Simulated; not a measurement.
# SrHfO3 (model cell, started as cubic perovskite with Hf in the octahedra): a soft mode frozen in

Which phase does SrHfO3 (model cell, started as cubic perovskite with Hf in the octahedra) fall into along its unstable mode, and how much energy does it gain?

Program: an electronic-structure code. Level of theory: DFT PBEsol, scalar-relativistic, plane waves, PAW; PAW set soft_1. Results are calculated unless marked as measured.

The structure was built from a prototype and need not be the compound's stable phase.

## 1. The structure

Symmetry: Pm-3m, No. 221, cubic system. The conventional cell has a = 4.106 Å, b = 4.106 Å, c = 4.106 Å, α = 90.00°, β = 90.00°, γ = 90.00°. Sr has 12 O at 2.90 Å nearest. Nearest to Hf lie 6 O at 2.05 Å. Nearest to O lie 2 Hf at 2.05 Å and 4 Sr at 2.90 Å. Farther neighbours and most contacts between anions are not listed.

## 2. The dispersion

The cell comes from relaxations at this level that are not shown. Stability and thermal properties need the whole zone. Linear response on a 4×4×4 q mesh gives force constants as far as a supercell of that size would, and the tensors from the zone-centre run are typed in so that the long-range dipole term is interpolated apart.

The input, input.yaml:

```yaml
crystal:
  lattice:
    - [4.1062890954, 0.0, 0.0]
    - [0.0, 4.1062890954, 0.0]
    - [0.0, 0.0, 4.1062890954]
  atoms:
    - { symbol: Sr, position: [0.0, 0.0, 0.0] }
    - { symbol: Hf, position: [0.5, 0.5, 0.5] }
    - { symbol: O, position: [0.5, 0.5, 0.0] }
    - { symbol: O, position: [0.5, 0.0, 0.5] }
    - { symbol: O, position: [0.0, 0.5, 0.5] }
kpoints:
  mp_grid: { grid: [8, 8, 8] }
hamiltonian:
  xc: pbesol
  pseudopotentials: { kind: paw, paw: { folder: soft_1 }, xc_functional: pbe }
scf:
  occupations: { method: fixed }
output:
  eigenvalues: true
phonons:
  method: dfpt
  qmesh: [4, 4, 4]
  temperatures: { t_max: 1000, t_step: 50 }
  qpath:
    path:
      - [[0.0, 0.0, 0.0], [0.0, 0.5, 0.0], [0.5, 0.5, 0.0], [0.0, 0.0, 0.0], [0.5, 0.5, 0.5], [0.0, 0.5, 0.0]]
      - [[0.5, 0.5, 0.5], [0.5, 0.5, 0.0]]
    npoints: 10
  non_analytic_term:
    high_frequency_dielectric_tensor: [[4.4716, 0.0, 0.0], [0.0, 4.4716, 0.0], [0.0, 0.0, 4.4716]]
    born_effective_charges:
      - { species: Sr, tensor: [[2.5895, 0.0, 0.0], [0.0, 2.5895, 0.0], [0.0, 0.0, 2.5895]] }
      - { species: Hf, tensor: [[5.7673, 0.0, 0.0], [0.0, 5.7673, 0.0], [0.0, 0.0, 5.7673]] }
      - { species: O, tensor: [[-1.8567, 0.0, 0.0], [0.0, -1.8567, 0.0], [0.0, 0.0, -4.6434]] }
      - { species: O, tensor: [[-1.8567, 0.0, 0.0], [0.0, -4.6434, 0.0], [0.0, 0.0, -1.8567]] }
      - { species: O, tensor: [[-4.6434, 0.0, 0.0], [0.0, -1.8567, 0.0], [0.0, 0.0, -1.8567]] }
    source: "zone-centre run at this cell"
```

The run is started by

```console
$ dft run input.yaml --threads 4 --pin off --max-ram 16384MiB --backend cpu --events-out ev --progress --plain --runs-dir out
```

Numbers of over 12 decimals in the logs are rounded to 6 here.

The program printed:

```text
Engine: dft, aarch64-unknown-linux-gnu
Pseudopotentials: kind: paw
Pseudopotential: Sr, paw, valence charge 10, recommended cutoff 420 eV (normal), soft_1/Sr.paw
Pseudopotential: Hf, paw, valence charge 26, recommended cutoff 420 eV (normal), soft_1/Hf.paw
Pseudopotential: O, paw, valence charge 6, recommended cutoff 420 eV (normal), soft_1/O.paw
Functional definition: PBEsol
  exchange = pbesol_x
  correlation = pbesol_c
Crystal: 5 atoms, lattice volume = 69.239 Å³
Basis set: ecut = 420 eV, 1357 PW (Γ), exchange–correlation on 60×60×60 points (8 copies of the dense FFT grid, shifted against one another)
Bands: 33, of which v1, the nominal top of the filled ones, is band 27 counted from 1 (26 counted from 0)
Symmetry: 48 space group operations
k-points: 35 of 512
Non-local potential: Sr, projectors of the file, l = 0: 3, l = 1: 2, l = 2: 2
Non-local potential: Hf, projectors of the file, l = 0: 3, l = 1: 2, l = 2: 2, l = 3: 3
Non-local potential: O, projectors of the file, l = 0: 2, l = 1: 2, l = 2: 1
PAW form: soft (Blöchl's): semilocal exchange-correlation on the pseudo side does not see the compensation charge
PAW frozen core: Sr, regenerated for the run's functional, and the local potential with it (the file was generated under x = pbe(κ = 0.804, μ = 0.219515), c = pbe(β = 0.066725))
PAW frozen core: Hf, regenerated for the run's functional, and the local potential with it (the file was generated under x = pbe(κ = 0.804, μ = 0.219515), c = pbe(β = 0.066725))
PAW frozen core: O, regenerated for the run's functional, and the local potential with it (the file was generated under x = pbe(κ = 0.804, μ = 0.219515), c = pbe(β = 0.066725))
PAW one-centre angular grid: Sr, 110 points (default); XC on 64 Gauss nodes
PAW one-centre angular grid: Hf, 590 points (default); XC on 64 Gauss nodes
PAW one-centre angular grid: O, 110 points (default); XC on 64 Gauss nodes
Initial density: superposition of atomic densities (chi_scale 0.1, normalization cell, long waves kept (reshape's long-wave potential 0.00 eV rms))
Initial wavefunctions: pseudopotential atomic-orbital guess
Functional: x = pbesol(κ = 0.804, μ = 0.123457), c = pbesol(β = 0.046)
SCF iter   1: F=—  HF=-20784.020240 eV  |F-HF|=—  |Δ(HF+E_count)|=         —  Δρ=9.19e-2  dr2=4.77e0  ethr=3.10e-3  ⟨swp⟩=5.1  Hψ=4333  notcnv=0  defer=110
preconditioner: auto → Resta (q_TF=auto, 2.618 Å⁻¹)  ε∞=4.7  [insulator: Δε(μ)=2.194 eV  Ē_g=15.450 eV  n_scr=18 (ndim 8)  ℏωp=29.6 eV  f_vac=0.000  ε∞_Penn≈4.7]
SCF iter   2: F=—  HF=-20782.961010 eV  |F-HF|=—  |Δ(HF+E_count)|=    1.06e0  Δρ=3.39e-2  dr2=6.99e-1  ethr=3.10e-3  ⟨swp⟩=2.8  Hψ=2571  notcnv=0  defer=108
SCF iter   3: F=—  HF=-20782.799189 eV  |F-HF|=—  |Δ(HF+E_count)|=   1.62e-1  Δρ=1.87e-2  dr2=2.09e-1  ethr=1.29e-3  ⟨swp⟩=2.0  Hψ=1750  notcnv=0  defer=119
SCF iter   4: F=—  HF=-20782.772925 eV  |F-HF|=—  |Δ(HF+E_count)|=   2.63e-2  Δρ=6.12e-3  dr2=1.36e-2  ethr=3.88e-4  ⟨swp⟩=3.0  Hψ=2195  notcnv=0  defer=127
SCF iter   5: F=—  HF=-20782.779735 eV  |F-HF|=—  |Δ(HF+E_count)|=   6.81e-3  Δρ=2.40e-3  dr2=3.41e-3  ethr=2.51e-5  ⟨swp⟩=2.0  Hψ=1945  notcnv=0  defer=134
SCF iter   6: F=—  HF=-20782.780300 eV  |F-HF|=—  |Δ(HF+E_count)|=   5.66e-4  Δρ=4.08e-4  dr2=1.17e-4  ethr=6.32e-6  ⟨swp⟩=2.2  Hψ=2124  notcnv=0  defer=134
SCF iter   7: F=—  HF=-20782.780460 eV  |F-HF|=—  |Δ(HF+E_count)|=   1.60e-4  Δρ=1.60e-4  dr2=1.91e-5  ethr=2.16e-7  ⟨swp⟩=2.0  Hψ=2049  notcnv=0  defer=118
SCF iter   8: F=—  HF=-20782.780493 eV  |F-HF|=—  |Δ(HF+E_count)|=   3.25e-5  Δρ=5.23e-5  dr2=2.21e-6  ethr=3.54e-8  ⟨swp⟩=2.0  Hψ=1972  notcnv=0  defer=87
SCF iter   9: F=—  HF=-20782.780490 eV  |F-HF|=—  |Δ(HF+E_count)|=   2.60e-6  Δρ=1.11e-5  dr2=1.12e-7  ethr=4.10e-9  ⟨swp⟩=2.3  Hψ=1942  notcnv=0  defer=73
SCF iter  10: F=—  HF=-20782.780490 eV  |F-HF|=—  |Δ(HF+E_count)|=   3.17e-9  Δρ=1.62e-6  dr2=1.33e-9  ethr=2.07e-10  ⟨swp⟩=2.2  Hψ=1883  notcnv=0  defer=73
SCF iter  11: F=—  HF=-20782.780490 eV  |F-HF|=—  |Δ(HF+E_count)|=  6.11e-10  Δρ=2.57e-7  dr2=3.31e-11  ethr=2.47e-12  ⟨swp⟩=2.2  Hψ=2020  notcnv=0  defer=73
SCF iter  12: F=-20782.780490 eV  HF=-20782.780490 eV  |F-HF|=3.64e-12  |Δ(HF+E_count)|=  1.46e-11  Δρ=1.06e-7  dr2=4.90e-12  ethr=1.00e-12  ⟨swp⟩=15.6  Hψ=8012  notcnv=0
SCF 1 converged in 12 iterations: F = -20782.780490 eV  dr2 = 4.90e-12
  greatest PAW one-centre occupation: 0.999 electrons in one spin orbital (limit 2), on the Hf atom at site 1 (counted from 0), in its partial waves of l = 0
NSCF: frozen V_eff on 35 k-points
NSCF: frozen V_eff on 125 k-points
DFPT response loops at q = (0, 0, 0) (fractional): preconditioner auto → none (the input reference at scf.mixing.eps_inf says where Resta's filter doesn't serve); β = 0.50; Broyden in place of MSR1
NSCF: frozen V_eff on 400 k-points
DFPT response loops at q = (0, 0, 0.25) (fractional): preconditioner auto → Resta (q_TF=auto, 2.618 Å⁻¹)  ε∞=4.0 (no band partly filled); β = 1.00, the filter's whole step (`scf.mixing.beta` (0.50) is not read by the response loops at its default; to damp them type it under 1.00, their step now; it binds the ground state too); Broyden in place of MSR1
NSCF: frozen V_eff on 250 k-points
DFPT response loops at q = (0, 0, -0.5) (fractional): mixed as the last ones told, above
NSCF: frozen V_eff on 640 k-points
DFPT response loops at q = (0, 0.25, 0.25) (fractional): mixed as the last ones told, above
NSCF: frozen V_eff on 400 k-points
DFPT response loops at q = (0, 0.25, -0.5) (fractional): mixed as the last ones told, above
NSCF: frozen V_eff on 250 k-points
DFPT response loops at q = (0, -0.5, -0.5) (fractional): mixed as the last ones told, above
NSCF: frozen V_eff on 1024 k-points
DFPT response loops at q = (0.25, 0.25, 0.25) (fractional): preconditioner auto → none (the input reference at scf.mixing.eps_inf says where Resta's filter doesn't serve); β = 0.50; Broyden in place of MSR1
NSCF: frozen V_eff on 640 k-points
DFPT response loops at q = (0.25, 0.25, -0.5) (fractional): preconditioner auto → Resta (q_TF=auto, 2.618 Å⁻¹)  ε∞=4.0 (no band partly filled); β = 1.00, the filter's whole step (`scf.mixing.beta` (0.50) is not read by the response loops at its default; to damp them type it under 1.00, their step now; it binds the ground state too); Broyden in place of MSR1
NSCF: frozen V_eff on 400 k-points
DFPT response loops at q = (0.25, -0.5, -0.5) (fractional): mixed as the last ones told, above
NSCF: frozen V_eff on 250 k-points
DFPT response loops at q = (-0.5, -0.5, -0.5) (fractional): preconditioner auto → none (the input reference at scf.mixing.eps_inf says where Resta's filter doesn't serve); β = 0.50; Broyden in place of MSR1
SCF converged after 12 iterations
Free energy (F): -20782.780490 eV
Harris-Foulkes:  -20782.780490 eV  (|F-HF|=3.64e-12)
Internal energy: -20782.780490 eV  (E = F + TS)
E sigma→0 (E₀):  -20782.780490 eV
Fermi energy:    10.344958 eV
--- Per-component energies (eV) ---
  E_band       = -152.109326
  E_kinetic    = 1145.111014
  E_local      = -9516.775180  (includes V_loc(G=0)·N_el)
  E_nonlocal   = 464.287065
  E_hartree    = 4341.771169
  E_xc         = -651.961512
  E_vxc        = -684.173250  (∫ρ·V_xc dr)
  E_paw        = -10692.053112  (= ΣΔE_a)
  E_vpaw       = -244.103679  (= ΣTr[D̂ρ^β])
  E_aug_tail   = 0.002306  (compensation charges beyond the density's cutoff)
  E_ewald      = -5874.653509
  E_core_change = 1.491268  (= ΣΔE_core)
  E_smearing   = -0.000000  (= −TS)
  E_closure    = -0.000000  (closes the sum)
  Σ components = -20782.780490   (vs F -20782.780490, Δ=0.00e0)
--- Band table (eV; the first three rows and the last of 35) ---
  k-point 0: bands = [... 23 lower, 9.3641, 10.1688, 10.1688, 10.1688, 14.0688, 14.0688, 14.0688, 14.9097, ... 2 higher]
  k-point 1: bands = [... 23 lower, 9.2506, 9.6536, 10.1139, 10.1139, 14.1370, 14.4582, 14.4582, 15.2568, ... 2 higher]
  k-point 2: bands = [... 23 lower, 8.8338, 9.0007, 10.0325, 10.0325, 14.3197, 15.3857, 15.3857, 15.9444, ... 2 higher]
  k-point 34: bands = [... 23 lower, 6.8127, 10.3450, 10.3450, 10.3450, 16.5495, 16.5495, 16.5495, 18.6045, ... 2 higher]
--- Phonons (Γ-DFPT): 4 representative perturbations + reference (Σ response iterations 12) ---
  ASR residual: 8.733e-5 → 0.000e0 eV/Å²; symmetrization residual: 2.212e-6 eV/Å²
  ASR residual per site (eV/Å²): 4.91e-5 2.75e-5 8.73e-5 8.73e-5 8.73e-5
  Γ frequencies (cm⁻¹): -58.75 -58.75 -58.75 0.00 0.00 0.00 120.16 120.16 120.16 179.47 179.47 179.47 587.67 587.67 587.67
--- Phonons (arbitrary-q DFPT): 10 irreducible q on the 4×4×4 mesh ---
  q = [0.0000, 0.0000, 0.0000] (star 1, of the zone-centre solve; hermiticity 2.43e-7, symmetrization 4.92e-12): -58.75 -58.75 -58.75 -0.00 -0.00 0.00 120.16 120.16 120.16 179.47 179.47 179.47 587.67 587.67 587.67
  q = [0.0000, 0.0000, 0.2500] (star 6, 9 solved perturbations in 1560 linear systems a pass and spin channel, the states on 200 of 512 k-point pairs; hermiticity 2.02e-7, symmetrization 2.00e-12): -14.23 -14.23 51.58 51.58 114.11 144.63 149.16 153.07 153.07 201.88 201.88 360.90 583.82 583.82 777.64
  q = [0.0000, 0.0000, -0.5000] (star 3, 9 solved perturbations in 975 linear systems a pass and spin channel, the states on 125 of 512 k-point pairs; hermiticity 1.79e-7, symmetrization 1.46e-13): 46.17 46.17 64.77 64.77 144.49 156.89 156.89 170.93 176.88 240.47 240.47 372.11 579.61 579.61 798.22
  q = [0.0000, 0.2500, 0.2500] (star 12, 9 solved perturbations in 2460 linear systems a pass and spin channel, the states on 320 of 512 k-point pairs; hermiticity 1.12e-7, symmetrization 6.67e-14): -60.95 38.94 39.06 84.85 88.75 130.30 140.60 194.48 205.50 239.98 250.84 370.40 580.01 624.30 798.74
  q = [0.0000, 0.2500, -0.5000] (star 12, 15 solved perturbations on 200 of 512 k-point pairs; hermiticity 9.44e-8, symmetrization 6.16e-14): -85.77 43.05 55.92 61.66 96.89 134.41 171.40 200.84 241.11 259.02 286.45 379.30 575.86 631.05 818.36
  q = [0.0000, -0.5000, -0.5000] (star 3, 9 solved perturbations in 975 linear systems a pass and spin channel, the states on 125 of 512 k-point pairs; hermiticity 1.50e-7, symmetrization 4.68e-13): -163.56 -19.41 -19.41 63.97 104.61 166.96 166.96 241.82 241.82 301.89 301.89 386.78 571.77 649.77 838.41
  q = [0.2500, 0.2500, 0.2500] (star 8, 4 solved perturbations in 1376 linear systems a pass and spin channel, the states on 512 of 512 k-point pairs; hermiticity 4.24e-8, symmetrization 7.64e-13): -70.50 -39.10 -39.10 66.38 66.38 76.74 178.97 192.05 192.05 299.07 299.07 370.84 620.19 620.19 817.39
  q = [0.2500, 0.2500, -0.5000] (star 12, 9 solved perturbations in 2460 linear systems a pass and spin channel, the states on 320 of 512 k-point pairs; hermiticity 1.28e-7, symmetrization 1.75e-13): -108.26 -67.71 -17.47 57.97 59.78 80.58 182.17 186.06 238.74 314.86 327.49 375.25 616.02 632.64 835.18
  q = [0.2500, -0.5000, -0.5000] (star 6, 9 solved perturbations in 1560 linear systems a pass and spin channel, the states on 200 of 512 k-point pairs; hermiticity 1.22e-7, symmetrization 6.80e-14): -169.74 -93.22 -93.22 67.43 67.80 67.80 177.61 236.12 236.12 342.54 342.54 376.40 618.52 645.13 852.00
  q = [-0.5000, -0.5000, -0.5000] (star 1, 4 solved perturbations in 350 linear systems a pass and spin channel, the states on 125 of 512 k-point pairs; hermiticity 1.76e-7, symmetrization 3.33e-12): -175.82 -175.82 -175.82 68.27 68.27 68.27 230.32 230.32 230.32 365.51 365.51 365.51 640.43 640.43 866.04
  sum rule: each row above includes the acoustic sum rule's correction from the zone centre's row sums; it moved no ω² by more than (1.22 cm⁻¹)²
  mesh force constants: q→R imaginary residual 1.28e-18; ASR residual 8.733e-5 → 0.000e0 eV/Å²; symmetrization residual 1.776e-14 eV/Å²
  interpolated dispersion: 63 rows × 15 modes
  density of states and harmonic sums: on the 16×16×16 q-mesh, interpolated from the force constants of a 4×4×4 supercell (with the dipole–dipole term of supplied tensors)
  largest difference from the sums on the solved wave vectors: F 1.00e-1 eV, S 1.35e-4 and C_V 3.45e-5 eV/K
  zero-point energy: 0.239802 eV/cell   skipped modes (ω ≤ 0): 292, of them read as no rigid motion or as one in doubt: 289 (1.660e0 modes/cell left out, lowest -175.82 cm⁻¹)   left out of the sums: 1.11e-1 of the cell's modes: C_V's classical limit lies that fraction below 3 k_B per atom; for a crystal, a wire or a layer, F and S can be off by more, and a phonons.interpolated_qmesh denser along its periods is the remedy for the sampling
```

Elapsed: 18 min, on 4 threads of Arm Neoverse V1, shared host; peak memory 2.9 GiB; 71 min of CPU time.

In the SCF lines HF is the Harris–Foulkes energy and dr2 the Hartree energy of the density residual, in eV; the loop may stop once dr2 is under the threshold and the program's other checks hold. Hψ counts applications of the Hamiltonian.

Numbers from this step:

```
gap on the k-mesh                                       : 3.724 eV
volume per atom                                         : 13.85 Å³
sum-rule residual before enforcement                    : 8.73e-5 eV/Å²
lowest frequency on the path                            : -175.8 cm⁻¹
point group                                             : m-3m
highest frequency on the path or at a solved wavevector : 866.0 cm⁻¹
highest optical mode at the zone centre (no LO-TO term) : 587.7 cm⁻¹
lowest optical zone-centre mode                         : -58.75 cm⁻¹
lowest mode on the q mesh (acoustic modes at Γ apart)   : -175.8 cm⁻¹
```

Frequencies (cm⁻¹) solved at each irreducible wavevector; negative means imaginary. Frequencies by wavevector, by row:

| q in reciprocal lattice units | star | mode 1 | mode 2 | mode 3 | mode 4 | mode 13 | mode 14 | mode 15 |
| --- | --- | --- | --- | --- | --- | --- | --- | --- |
| 0 0 0 | 1 | -58.8 | -58.8 | -58.8 | 0 | 587.7 | 587.7 | 587.7 |
| 0 0 0.25 | 6 | -14.2 | -14.2 | 51.6 | 51.6 | 583.8 | 583.8 | 777.6 |
| 0 0 -0.5 | 3 | 46.2 | 46.2 | 64.8 | 64.8 | 579.6 | 579.6 | 798.2 |
| 0 0.25 0.25 | 12 | -61 | 38.9 | 39.1 | 84.8 | 580 | 624.3 | 798.7 |
| 0 0.25 -0.5 | 12 | -85.8 | 43 | 55.9 | 61.7 | 575.9 | 631 | 818.4 |
| 0 -0.5 -0.5 | 3 | -163.6 | -19.4 | -19.4 | 64 | 571.8 | 649.8 | 838.4 |
| 0.25 0.25 0.25 | 8 | -70.5 | -39.1 | -39.1 | 66.4 | 620.2 | 620.2 | 817.4 |
| 0.25 0.25 -0.5 | 12 | -108.3 | -67.7 | -17.5 | 58 | 616 | 632.6 | 835.2 |
| 0.25 -0.5 -0.5 | 6 | -169.7 | -93.2 | -93.2 | 67.4 | 618.5 | 645.1 | 852 |
| -0.5 -0.5 -0.5 | 1 | -175.8 | -175.8 | -175.8 | 68.3 | 640.4 | 640.4 | 866 |

Interpolated from a 4×4×4 q mesh, with the LO-TO term (at Γ the limit along the path; where Γ stands inside the path, tables give the limit on arrival). The phonon branches at the labelled points (cm⁻¹):

| point | branch 1 | branch 2 | branch 3 | branch 4 | branch 12 | branch 13 | branch 14 | branch 15 |
| --- | --- | --- | --- | --- | --- | --- | --- | --- |
| Γ | -59 | -59 | 0 | 0 | 348 | 588 | 588 | 752 |
| halfway | -14 | -14 | 52 | 52 | 361 | 584 | 584 | 778 |
| X | 46 | 46 | 65 | 65 | 372 | 580 | 580 | 798 |
| halfway | -86 | 43 | 56 | 62 | 379 | 576 | 631 | 818 |
| M | -164 | -19 | -19 | 64 | 387 | 572 | 650 | 838 |
| halfway | -61 | 39 | 39 | 85 | 370 | 580 | 624 | 799 |
| Γ | -59 | -59 | 0 | 0 | 348 | 588 | 588 | 752 |
| halfway | -70 | -39 | -39 | 66 | 371 | 620 | 620 | 817 |
| R | -176 | -176 | -176 | 68 | 366 | 640 | 640 | 866 |
| halfway | -108 | -68 | -18 | 58 | 375 | 616 | 633 | 835 |
| X | 46 | 46 | 65 | 65 | 372 | 580 | 580 | 798 |
| jump to R | -176 | -176 | -176 | 68 | 366 | 640 | 640 | 866 |
| halfway | -170 | -93 | -93 | 67 | 376 | 618 | 645 | 852 |
| M | -164 | -19 | -19 | 64 | 387 | 572 | 650 | 838 |

Symmetry leaves 10 wavevectors to solve. The lowest mode among them, the acoustic zeros apart, lies at q = (-0.5, -0.5, -0.5) and is imaginary, 175.8i cm⁻¹, so the energy falls along it.

## 3. The mode frozen in, largest atomic shift 0 Å

The mode followed lies at q = (-0.5, -0.5, -0.5) with frequency 175.8i cm⁻¹ and is 3-fold degenerate, the softest among the wavevectors solved. At small amplitude the distorted cell has space group no. 74 by a symmetry search on the positions. The undistorted cell that holds it gives the zero of energy on the same k mesh.

System of this step: SrHfO3 (model cell, started as cubic perovskite with Hf in the octahedra). The structure is cubic, space group Pm-3m (No. 221). Conventional cell: a = 4.106 Å, b = 4.106 Å, c = 4.106 Å, α = 90.00°, β = 90.00°, γ = 90.00°. Nearest to Sr lie 12 O at 2.90 Å. Hf has 6 O at 2.05 Å nearest. Nearest to O lie 2 Hf at 2.05 Å and 4 Sr at 2.90 Å. Farther neighbours and most contacts between anions are not listed.

The input, input.yaml:

```yaml
crystal:
  lattice:
    - [4.1062890954, 4.1062890954, 0.0]
    - [4.1062890954, 0.0, 4.1062890954]
    - [4.1062890954, 0.0, -4.1062890954]
  atoms:
    - { symbol: Sr, position: [0.0, 0.0, 0.0] }
    - { symbol: Sr, position: [0.0, 0.5, 0.5] }
    - { symbol: Hf, position: [0.5, 0.25, 0.75] }
    - { symbol: Hf, position: [0.5, 0.75, 0.25] }
    - { symbol: O, position: [0.5, 0.0, 0.0] }
    - { symbol: O, position: [0.5, 0.5, 0.5] }
    - { symbol: O, position: [0.0, 0.5, 0.0] }
    - { symbol: O, position: [0.0, 0.0, 0.5] }
    - { symbol: O, position: [0.5, 0.0, 0.5] }
    - { symbol: O, position: [0.5, 0.5, 0.0] }
kpoints:
  mp_grid: { grid: [6, 6, 6] }
hamiltonian:
  xc: pbesol
  pseudopotentials: { kind: paw, paw: { folder: soft_1 }, xc_functional: pbe }
scf:
  occupations: { method: gaussian, width: 0.02 }
output:
  forces: true
  stress: true
  eigenvalues: true
```

The program printed:

```text
[...]
Crystal: 10 atoms, lattice volume = 138.477 Å³
Basis set: ecut = 420 eV, 2733 PW (Γ), exchange–correlation on 80×80×80 points (8 copies of the dense FFT grid, shifted against one another)
Bands: 65, of which v1, the nominal top of the filled ones, is band 54 counted from 1 (53 counted from 0)
Symmetry: 96 space group operations
[...]
k-points: 16 of 216
[...]
k-point 0: bands = [... 50 lower, 10.1688, 10.3450, 10.3450, 10.3450, 14.0688, 14.0688, 14.0688, 14.9097, ... 5 higher]
  k-point 1: bands = [... 50 lower, 9.9441, 10.1775, 10.1775, 10.2718, 14.4147, 14.4306, 14.4306, 15.3645, ... 5 higher]
  k-point 2: bands = [... 50 lower, 9.5895, 9.8224, 9.8224, 10.0781, 15.1457, 15.1457, 15.3156, 16.2644, ... 5 higher]
  k-point 15: bands = [... 50 lower, 9.4232, 9.5665, 9.7880, 10.0773, 15.2339, 16.3554, 16.7054, 16.8807, ... 5 higher]
[key lines of the parts left out:]
SCF converged after 10 iterations
Free energy (F): -41565.561175 eV
Fermi energy:    12.206872 eV
P = ⅓ Tr σ = -0.0062 GPa (-0.062 kbar)
```

The job ended after 3.6 s (4 threads; peak memory 0.56 GiB).

This step gave:

```
pressure                         : -0.006168 GPa
energy from the undistorted cell : 0 meV/atom
```

At this level the gap is 3.72 eV on the k-mesh of the self-consistent run, which can miss the band edges.

(Continued in part 2 of 3.)

[Logs are printed without paths, hosts, clocks, repeated set-up lines and the standing remarks that a program may print on its own settings, such as how far it seeks lower states.]

[Hosts, paths, dates, database ids (printed as entryN), source tags and the programs' standing remarks are cut or masked in the printed files.]
